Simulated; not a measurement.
# I(V) of Fe(100) / 5 layers LiF / Fe(100)

How much leaks through the barrier in Fe(100) / 5 layers LiF / Fe(100)?

Main program and level: unnamed code; plane-wave DFT, PBE+D3(BJ), PAW files, collinear spin; relaxation of a short slab with its lowest layers held; PAW set soft_1, in the first sound run; inputs show where later runs differ.

## (1) Set-up

The cell holds 18 atoms: 8 Fe, 5 F and 5 Li. Its edges and angles: a = 2.866 Å, b = 2.866 Å, c = 37.396 Å, α = 90.0°, β = 90.0°, γ = 90.0°. It derives from LiF and Fe. Vacuum lies along c.

## (2) Relaxing the junction's middle

The distances at the junction aren't known in advance. A short slab of four layers a side finds them cheaply; its lowest layers are held. D3(BJ) dispersion is added in case the barrier binds weakly; it also acts between the metal's atoms, where it tends to overbind.

Input file input.yaml:

```yaml
crystal:
  lattice:
    - [2.8665, 0.0, 0.0]
    - [0.0, 2.8665, 0.0]
    - [0.0, 0.0, 37.3961961198]
  atoms:
    - { symbol: Fe, position: [0.5, 0.5, 0.1604441259], spin: 3.0 }
    - { symbol: Fe, position: [0.0, 0.0, 0.1987702165], spin: 3.0 }
    - { symbol: Fe, position: [0.5, 0.5, 0.2370963071], spin: 3.0 }
    - { symbol: Fe, position: [0.0, 0.0, 0.2754223977], spin: 3.0 }
    - { symbol: F, position: [0.0, 0.0, 0.3529703919] }
    - { symbol: Li, position: [0.5, 0.5, 0.3529703919] }
    - { symbol: F, position: [0.5, 0.5, 0.4064296802] }
    - { symbol: Li, position: [0.0, 0.0, 0.4064296802] }
    - { symbol: F, position: [0.0, 0.0, 0.4598889685] }
    - { symbol: Li, position: [0.5, 0.5, 0.4598889685] }
    - { symbol: F, position: [0.5, 0.5, 0.5133482568] }
    - { symbol: Li, position: [0.0, 0.0, 0.5133482568] }
    - { symbol: F, position: [0.0, 0.0, 0.5668075451] }
    - { symbol: Li, position: [0.5, 0.5, 0.5668075451] }
    - { symbol: Fe, position: [0.0, 0.0, 0.6443555393], spin: 3.0 }
    - { symbol: Fe, position: [0.5, 0.5, 0.6826816299], spin: 3.0 }
    - { symbol: Fe, position: [0.0, 0.0, 0.7210077205], spin: 3.0 }
    - { symbol: Fe, position: [0.5, 0.5, 0.7593338111], spin: 3.0 }
magnetization:
  spin_polarized: true
kpoints:
  mp_grid: { grid: [9, 9, 1] }
hamiltonian:
  xc: pbe
  dispersion: d3bj
  pseudopotentials: { kind: paw, paw: { folder: soft_1 } }
scf:
  occupations: { method: fermi_dirac, width: 0.1 }
relax:
  f_tol: 0.03
  max_steps: 80
  constraints: [{ sites: [0, 1] }]
output:
  write_potential: true
  write_density: true
  volumetric_format: npy
```

The run is started by

```console
dft run input.yaml --threads 4 --pin off --max-ram 15360MiB --backend cpu --events-out ev --progress --plain --runs-dir out
```

Numbers of over 12 decimals in the logs are rounded to 6 here.

The log of the run:

```text
Warning: crystal.symmetry: narrowed to the stabiliser of the relax constraints — unitary ops 16 → 8; lowered at sites 0, 1, 16, 17 (the operations that carried what is held of a site onto what its image site leaves free; the constrained walk keeps no symmetry that its constraints do not admit)
Engine: dft, aarch64-unknown-linux-gnu
Pseudopotentials: kind: paw
Pseudopotential: Fe, paw, valence charge 16, recommended cutoff 420 eV (normal), soft_1/Fe.paw
Pseudopotential: F, paw, valence charge 7, recommended cutoff 420 eV (normal), soft_1/F.paw
Pseudopotential: Li, paw, valence charge 3, recommended cutoff 420 eV (normal), soft_1/Li.paw
Functional definition: PBE
  parameter kappa = 0.804
  parameter beta = 0.066725
  exchange = pbe_x(kappa = kappa, mu = beta*pi^2/3)
  correlation = pbe_c(beta = beta)
Crystal: 18 atoms, lattice volume = 307.278 Å³
Basis set: ecut = 420 eV, 6009 PW (Γ), exchange–correlation on 40×40×500 points (8 copies of the dense FFT grid, shifted against one another)
Bands: 122, of which v1, the nominal top of the filled ones, is band 89 counted from 1 (88 counted from 0)
Symmetry: 8 space group operations
k-points: 15 of 81
Non-local potential: Fe, projectors of the file, l = 0: 3, l = 1: 2, l = 2: 3, l = 3: 1
Non-local potential: F, projectors of the file, l = 0: 2, l = 1: 2, l = 2: 1
Non-local potential: Li, projectors of the file, l = 0: 3, l = 1: 2, l = 2: 1
PAW form: soft (Blöchl's): semilocal exchange-correlation on the pseudo side does not see the compensation charge
PAW one-centre angular grid: Fe, 590 points (default); XC on 64 Gauss nodes
PAW one-centre angular grid: F, 110 points (default); XC on 64 Gauss nodes
PAW one-centre angular grid: Li, 110 points (default); XC on 96 Gauss nodes
Initial density: superposition of atomic densities (neutral atoms: chi_scale 0, normalization atom)
Starting moments: Σ|m| = 24 μB on 8 of 18 sites
Initial wavefunctions: pseudopotential atomic-orbital guess
Functional: x = pbe(κ = 0.804, μ = 0.219515), c = pbe(β = 0.066725)
SCF iter   1: F=—  HF=-40924.169809 eV  |F-HF|=—  |Δ(HF+E_count)|=         —  Δρ=4.50e-2 (↑3.29e-2 ↓4.50e-2)  dr2=2.63e1  dr2_m=9.90e-1  M=22.991 μB ∫|m|=23.265 μB  β_m=0.30  ethr=3.10e-3  ⟨swp⟩=7.8  Hψ=15815  notcnv=0  defer=167
Mixer restart at iter 1: flushing history
preconditioner: auto → LDOS  [metal: Δε(μ)=0.016 eV  Ē_g=9.036 eV  σ=0.100 eV  W_gap=0.04  n_scr=88 (ndim 8)  ℏωp=20.5 eV  f_vac=0.317  D(μ)=10.06/eV (n_scr^D=80)]
spin=Collinear: LDOS preconditioning applied to the charge; magnetization (m = ρ↑ − ρ↓) channel mixes plain (no charge-response kernel on spin).
SCF iter   2: F=—  HF=-40919.868398 eV  |F-HF|=—  |Δ(HF+E_count)|=    4.30e0  Δρ=2.20e-2 (↑1.48e-2 ↓2.20e-2)  dr2=5.34e0  dr2_m=5.63e-1  M=22.986 μB ∫|m|=23.420 μB  β_m=0.38  ethr=3.10e-3  ⟨swp⟩=2.4  Hψ=6436  notcnv=0  defer=385
SCF iter   3: F=—  HF=-40921.734936 eV  |F-HF|=—  |Δ(HF+E_count)|=    1.87e0  Δρ=1.10e-2 (↑6.68e-3 ↓1.10e-2)  dr2=4.66e-1  dr2_m=1.43e-1  M=22.725 μB ∫|m|=23.354 μB  β_m=0.45  ethr=3.00e-3  ⟨swp⟩=2.3  Hψ=5616  notcnv=0  defer=394
SCF iter   4: F=—  HF=-40922.746845 eV  |F-HF|=—  |Δ(HF+E_count)|=    1.01e0  Δρ=4.25e-3 (↑3.98e-3 ↓4.25e-3)  dr2=6.74e-2  dr2_m=2.90e-2  M=22.451 μB ∫|m|=23.258 μB  β_m=0.63  ethr=2.62e-4  ⟨swp⟩=2.2  Hψ=5897  notcnv=0  defer=394
SCF iter   5: F=—  HF=-40923.097126 eV  |F-HF|=—  |Δ(HF+E_count)|=         —  Δρ=4.04e-3 (↑4.04e-3 ↓3.72e-3)  dr2=2.25e-2  dr2_m=3.59e-2  M=22.116 μB ∫|m|=23.024 μB  β_m=0.63  ethr=3.79e-5  ⟨swp⟩=2.1  Hψ=6599  notcnv=0  defer=394
SCF iter   6: F=—  HF=-40923.112600 eV  |F-HF|=—  |Δ(HF+E_count)|=   1.55e-2  Δρ=1.69e-3 (↑1.12e-3 ↓1.69e-3)  dr2=4.42e-3  dr2_m=4.23e-3  M=22.072 μB ∫|m|=23.014 μB  β_m=0.75  ethr=1.26e-5  ⟨swp⟩=2.0  Hψ=5524  notcnv=0  defer=397
SCF iter   7: F=—  HF=-40923.115337 eV  |F-HF|=—  |Δ(HF+E_count)|=   2.74e-3  Δρ=1.53e-3 (↑1.53e-3 ↓9.77e-4)  dr2=8.94e-3  dr2_m=1.59e-3  M=22.053 μB ∫|m|=22.991 μB  β_m=0.75  ethr=2.48e-6  ⟨swp⟩=2.3  Hψ=6327  notcnv=0  defer=399
SCF iter   8: F=—  HF=-40923.112457 eV  |F-HF|=—  |Δ(HF+E_count)|=   2.88e-3  Δρ=3.35e-4 (↑3.35e-4 ↓3.07e-4)  dr2=4.37e-4  dr2_m=1.91e-4  M=22.057 μB ∫|m|=22.997 μB  β_m=0.71  ethr=2.48e-6  ⟨swp⟩=2.1  Hψ=5418  notcnv=0  defer=399
SCF iter   9: F=—  HF=-40923.112357 eV  |F-HF|=—  |Δ(HF+E_count)|=   1.00e-4  Δρ=9.22e-5 (↑9.22e-5 ↓7.09e-5)  dr2=3.26e-5  dr2_m=9.21e-6  M=22.056 μB ∫|m|=22.995 μB  β_m=0.79  ethr=2.46e-7  ⟨swp⟩=2.2  Hψ=5127  notcnv=0  defer=398
SCF iter  10: F=—  HF=-40923.112366 eV  |F-HF|=—  |Δ(HF+E_count)|=   9.35e-6  Δρ=4.49e-5 (↑2.44e-5 ↓4.49e-5)  dr2=9.46e-6  dr2_m=9.98e-7  M=22.056 μB ∫|m|=22.995 μB  β_m=0.70  ethr=1.83e-8  ⟨swp⟩=2.3  Hψ=6350  notcnv=0  defer=398
SCF iter  11: F=-40923.112364 eV  HF=-40923.112366 eV  |F-HF|=2.39e-6  |Δ(HF+E_count)|=   1.40e-7  Δρ=1.58e-5 (↑1.17e-5 ↓1.58e-5)  dr2=2.85e-6  dr2_m=2.83e-7  M=22.057 μB ∫|m|=22.995 μB  ethr=5.31e-9  ⟨swp⟩=8.9  Hψ=26653  notcnv=0
WARN: dispersion: an atom stands within reach of a switch of its C6 between two reference coordination numbers of its element: through that C6 alone, e_disp changes by 0.025 eV or more while the distances to its neighbours run over a stretch of 0.05 Å that contains this geometry (sites counted from 0 in the run's list of atoms or, in a supercell that it derives, in that cell's: here a list of 18) — site 0 (Fe): coordination number 5.412 (about 4.92 to 5.90 with every neighbour 0.05 Å farther or nearer), switch near 5.393 between the references 9.138 (weight 0.76) and 1.648 (weight 0.24), e_disp changing by some 0.15 eV; [rest of the remark cut]
SCF 1 converged in 11 iterations: F = -40923.112364 eV  dr2 = 2.85e-6
  greatest PAW one-centre occupation: 1.001 electrons in one spin orbital (limit 2), on the Fe atom at site 14 (counted from 0), in its partial waves of l = 1
relax step   1: F+E_penalty+E_count = -40923.11236361 eV  Δ(F+E_penalty+E_count) = +0.000e0 eV  max|allowed force component| = 4.647e0 eV/Å  Δτ_max = 0.0000 Å  (11 SCF iters, dr2 threshold 2.25e-5 eV, accepted)
Initial density: handed on by an earlier stage of this run
Starting moments: Σ|m| = 24 μB on 8 of 18 sites; this step starts from the density that it was given
Initial wavefunctions: those handed on with the density
iter 1 solved again at ethr=5.30e-4 eV; its pass at ethr=3.10e-3 eV (dr2=9.43e-1 eV) is discarded
SCF iter   1: F=—  HF=-40923.142226 eV  |F-HF|=—  |Δ(HF+E_count)|=         —  Δρ=1.00e-2 (↑7.51e-3 ↓1.00e-2)  dr2=9.33e-1  dr2_m=1.67e-1  M=22.190 μB ∫|m|=23.155 μB  β_m=0.30  ethr=5.30e-4  ⟨swp⟩=1.2  Hψ=14785  notcnv=0  defer=328
[...]
SCF iter   5: F=—  HF=-40923.617821 eV  |F-HF|=—  |Δ(HF+E_count)|=   9.24e-7  Δρ=1.05e-5 (↑1.05e-5 ↓9.37e-6)  dr2=3.41e-7  dr2_m=2.41e-7  M=21.736 μB ∫|m|=22.698 μB  β_m=0.65  ethr=2.63e-9  ⟨swp⟩=2.0  Hψ=4884  notcnv=0  defer=400
SCF iter   6: F=—  HF=-40923.617821 eV  |F-HF|=—  |Δ(HF+E_count)|=   1.28e-7  Δρ=7.95e-6 (↑7.95e-6 ↓3.97e-6)  dr2=1.79e-7  dr2_m=7.96e-8  M=21.736 μB ∫|m|=22.698 μB  β_m=0.66  ethr=1.92e-10  ⟨swp⟩=2.9  Hψ=6340  notcnv=0  defer=400
SCF iter   7: F=—  HF=-40923.617821 eV  |F-HF|=—  |Δ(HF+E_count)|=   8.62e-9  Δρ=3.86e-6 (↑2.69e-6 ↓3.86e-6)  dr2=2.15e-7  dr2_m=6.13e-9  M=21.736 μB ∫|m|=22.698 μB  β_m=0.69  ethr=1.01e-10  ⟨swp⟩=2.1  Hψ=5932  notcnv=0  defer=400
SCF iter   8: F=-40923.617821 eV  HF=-40923.617821 eV  |F-HF|=3.11e-8  |Δ(HF+E_count)|=   5.23e-9  Δρ=2.34e-6 (↑7.61e-7 ↓2.34e-6)  dr2=3.18e-8  dr2_m=2.96e-9  M=21.736 μB ∫|m|=22.698 μB  ethr=5.62e-11  ⟨swp⟩=7.2  Hψ=21596  notcnv=0
WARN: dispersion: an atom stands within reach of a switch of its C6 between two reference coordination numbers of its element: through that C6 alone, e_disp changes by 0.025 eV or more while the distances to its neighbours run over a stretch of 0.05 Å that contains this geometry (sites counted from 0 in the run's list of atoms or, in a supercell that it derives, in that cell's: here a list of 18) — site 0 (Fe): coordination number 5.334 (about 4.85 to 5.82 with every neighbour 0.05 Å farther or nearer), switch near 5.393 between the references 1.648 (weight 0.97) and 9.138 (weight 0.03), e_disp changing by some 0.15 eV; [rest of the remark cut]
SCF 21 converged in 8 iterations: F = -40923.617821 eV  dr2 = 3.18e-8
relax step  21: F+E_penalty+E_count = -40923.61782071 eV  Δ(F+E_penalty+E_count) = -3.520e-5 eV  max|allowed force component| = 1.382e-2 eV/Å  Δτ_max = 0.0035 Å  (8 SCF iters, accepted)
NSCF: frozen V_eff on 15 k-points
the band table was solved once a step of the walk had ended and its energy, with any forces and stress, was formed, with the checks that follow a solve (19594 applications of the Hamiltonian). They found nothing against the state; the energy, forces and stress were not computed again (output.eigenvalues in the input reference)
WARN: The output density's exchange-correlation potential varies sharply where the density is thin. Do not read a vacuum level from v_tot or v_xc, or from such a field of the output density. On a cell that repeats whose density bears no net charge and no dipole along the vacuum's axis use v_es (v_loc + v_h of the components); under efield.dipole_correction with no amplitude use v_es + v_field, which holds any externa [...]
an SCF from antiferromagnetic starting moments (-3.03, -3.00, -3.00, -3.00, 0.00, 0.00, 0.00, 0.00, 0.00, 0.00, 0.00, 0.00, 0.00, 0.00, 3.00, 3.00, 3.00, 3.03 Bohr magnetons, atom by atom) was not made, so that it is not known whether that order lies lower: the deck asks for what bars it, or types moments that do (magnetization.spin_polarized, in the input reference, names some of the keys), or the run goes by scf.lower_state_search: light, the default, which as a rule tries one only behind a close that has lost an order of both signs, or on which an open d or half-filled 4f shell of a PAW file has lost a moment that was set nearer to Hund's than to what is left; [rest of the remark cut]
SCF converged after 8 iterations
Magnetization: 21.7357 μB (99.8679 up, 78.1321 down)
Absolute magnetization: 22.6992 μB (∫|ρ↑−ρ↓|, with the PAW one-centre terms)
Spin contamination: 0.4174 ħ² per cell (⟨S²⟩ above its minimum at these occupations)
Per-site moments (μB) at R_I (Å): [(2.961570, 1.024016), (2.524771, 1.024016), (2.419284, 0.996828), (2.819278, 0.951420), (0.023631, 0.817787), (-0.00204328, 0.833210), (0.000436639, 0.819052), (0.000541301, 0.814867), (1.4164478319643535e-5, 0.814697), (1.2006100028265781e-5, 0.819052), (0.000435061, 0.819431), (0.000538596, 0.814697), (0.023572, 0.817689), (-0.00206907, 0.832930), (2.819546, 0.950543), (2.414611, 0.997552), (2.523814, 1.026132), (2.966961, 1.026132)]
Free energy (F): -40923.617821 eV
Harris-Foulkes:  -40923.617821 eV  (|F-HF|=3.11e-8)
Internal energy: -40923.271731 eV  (E = F + TS)
E sigma→0 (E₀):  -40923.444776 eV
Entropy (-TS):   -0.346089 eV (-19.227 meV/atom)
Fermi energy:    5.652156 eV
--- Per-component energies (eV) ---
  E_band       = -3979.406536
  E_kinetic    = 3705.415602
  E_local      = -265879.685519  (includes V_loc(G=0)·N_el)
  E_nonlocal   = 2676.768213
  E_hartree    = 130137.426941
  E_xc         = -1309.261093
  E_vxc        = -1680.455579  (∫ρ·V_xc dr)
  E_paw        = -12215.324093  (= ΣΔE_a)
  E_vpaw       = -3076.315350  (= ΣTr[D̂ρ^β])
  E_aug_tail   = -0.003215  (compensation charges beyond the density's cutoff)
  E_ewald      = 101965.438657
  E_disp       = -4.047225  (pairwise vdW)
  E_smearing   = -0.346089  (= −TS)
  E_closure    = -0.000000  (closes the sum)
  Σ components = -40923.617821   (vs F -40923.617821, Δ=0.00e0)
--- Forces (eV/Å), atoms counted from 1 ---
  atom   1  Fe    -0.00000000     0.00000000    -0.27566908
  atom   2  Fe     0.00000000    -0.00000000     0.27617620
  atom   3  Fe     0.00000000    -0.00000000     0.00740881
  atom   4  Fe    -0.00000000    -0.00000000    -0.00759734
  atom   5  F      0.00000000    -0.00000000     0.00312935
  atom   6  Li    -0.00000000    -0.00000000    -0.00231592
  atom   7  F     -0.00000000     0.00000000    -0.00250592
  atom   8  Li    -0.00000000     0.00000000    -0.00042808
  atom   9  F      0.00000000     0.00000000     0.00029228
  atom  10  Li     0.00000000    -0.00000000     0.00057968
  atom  11  F      0.00000000    -0.00000000     0.00096972
  atom  12  Li    -0.00000000    -0.00000000    -0.00075016
  atom  13  F      0.00000000     0.00000000     0.00008317
  atom  14  Li     0.00000000     0.00000000     0.00009950
  atom  15  Fe     0.00000000     0.00000000     0.00249629
  atom  16  Fe     0.00000000    -0.00000000     0.00606486
  atom  17  Fe     0.00000000     0.00000000     0.00602550
  atom  18  Fe    -0.00000000     0.00000000    -0.01382082
  max |Σ_I F_I| component: 2.38e-4 eV/Å
--- Band table (eV; the first three rows and the last of 30) ---
  k-point 0 ↑: bands = [... 85 lower, 3.8725, 3.8725, 3.8859, 3.8859, 4.0639, 4.0690, 4.4241, 4.4248, ... 29 higher]
  k-point 1 ↑: bands = [... 85 lower, 3.9580, 3.9714, 4.1311, 4.1360, 4.1501, 4.1642, 4.4126, 4.4148, ... 29 higher]
  k-point 2 ↑: bands = [... 85 lower, 4.0459, 4.0599, 4.1957, 4.2062, 4.2933, 4.3188, 4.3758, 4.3863, ... 29 higher]
  k-point 14 ↓: bands = [... 85 lower, 7.1289, 7.1420, 7.4921, 7.4955, 7.5143, 7.5161, 7.5831, 7.5945, ... 29 higher]
--- Relaxed structure (21 steps of the walk, 17 accepted, 0 SCFs on fresh bases) ---
  F+E_penalty+E_count = -40923.61782071 eV   max|allowed force component| = 1.382e-2 eV/Å
  atoms:
    - { symbol: Fe, position: [0.5, 0.5, 0.160444] }
    - { symbol: Fe, position: [0.0, 0.0, 0.198770] }
    - { symbol: Fe, position: [0.5, 0.5, 0.238842] }
    - { symbol: Fe, position: [-3.5369213238124515e-18, 0.0, 0.274027] }
    - { symbol: F, position: [-4.376577225248458e-17, 0.0, 0.335704] }
    - { symbol: Li, position: [0.5, 0.5, 0.334424] }
    - { symbol: F, position: [0.5, 0.5, 0.388437] }
    - { symbol: Li, position: [-4.489496210622755e-17, 0.0, 0.388717] }
    - { symbol: F, position: [-4.650391854680249e-17, 0, 0.441542] }
    - { symbol: Li, position: [0.5, 0.5, 0.441533] }
    - { symbol: F, position: [0.5, 0.5, 0.494654] }
    - { symbol: Li, position: [-4.814079975178188e-17, 0, 0.494355] }
    - { symbol: F, position: [-4.9286040677160414e-17, 0, 0.547363] }
    - { symbol: Li, position: [0.5, 0.5, 0.548649] }
    - { symbol: Fe, position: [-8.965887230365118e-17, 0, 0.608983] }
    - { symbol: Fe, position: [0.5, 0.5, 0.644254] }
    - { symbol: Fe, position: [-9.415680758242284e-17, 0, 0.683860] }
    - { symbol: Fe, position: [0.5, 0.5, 0.722424] }
```

The job ended after 16 min (4 threads of Arm Neoverse V1, shared host; peak memory 1.5 GiB).

The steps of the relaxation:

```
step  energy less that of the first step (eV)  largest force component (eV/Å)
   1                                   0.0000                          4.6471
   2                                  -0.0344                          1.2667
   3                                  -0.1419                          1.1051
   4                                  -0.2827                          0.7945
   5                                  -0.2308                          0.1941
   6                                  -0.2696                          6.3474
   7                                  -0.3105                          0.7471
   8                                  -0.3507                          0.6165
   9                                  -0.3809                          0.7244
  10                                  -0.4138                          0.4996
  11                                  -0.4460                          0.0935
  12                                  -0.4747                          0.3411
  13                                  -0.4952                          0.3668
  14                                  -0.5016                          0.1676
  15                                  -0.5032                          0.1054
  16                                  -0.5050                          0.0431
  17                                  -0.5047                          0.0985
  18                                  -0.5054                          0.0329
  19                                  -0.5054                          0.0323
  20                                  -0.5050                          0.3557
  21                                  -0.5055                          0.0138
```

Relaxation steps 5, 6, 17, 20 were tried and not accepted.

The atoms that moved most (Å):

```
atom     dx     dy      dz  length
Fe16  0.000  0.000  -1.437   1.437
Fe17  0.000  0.000  -1.389   1.389
Fe18  0.000  0.000  -1.380   1.380
Fe15  0.000  0.000  -1.323   1.323
 F13  0.000  0.000  -0.727   0.727
Li12  0.000  0.000  -0.710   0.710
 F11  0.000  0.000  -0.699   0.699
 Li6  0.000  0.000  -0.694   0.694
```

Numbers from this step:

* free energy: -40923.6178 eV
* energy at zero smearing: -40923.4448 eV
* Fermi energy: 5.652 eV
* magnetization: 21.74 μB
* absolute magnetization: 22.70 μB

One spacing between layers goes from 2.90 Å at the start to 2.26 Å. The largest force component on a free atom ends at 0.014 eV/Å, under the tolerance of 0.03, after 21 steps.

(Part 1 of 3 ends here.)

[Logs are printed without paths, hosts, clocks, repeated set-up lines and the standing remarks that a program may print on its own settings, such as how far it seeks lower states.]

[Hosts, paths, dates, database ids (printed as entryN), source tags and the programs' standing remarks are cut or masked in the printed files.]
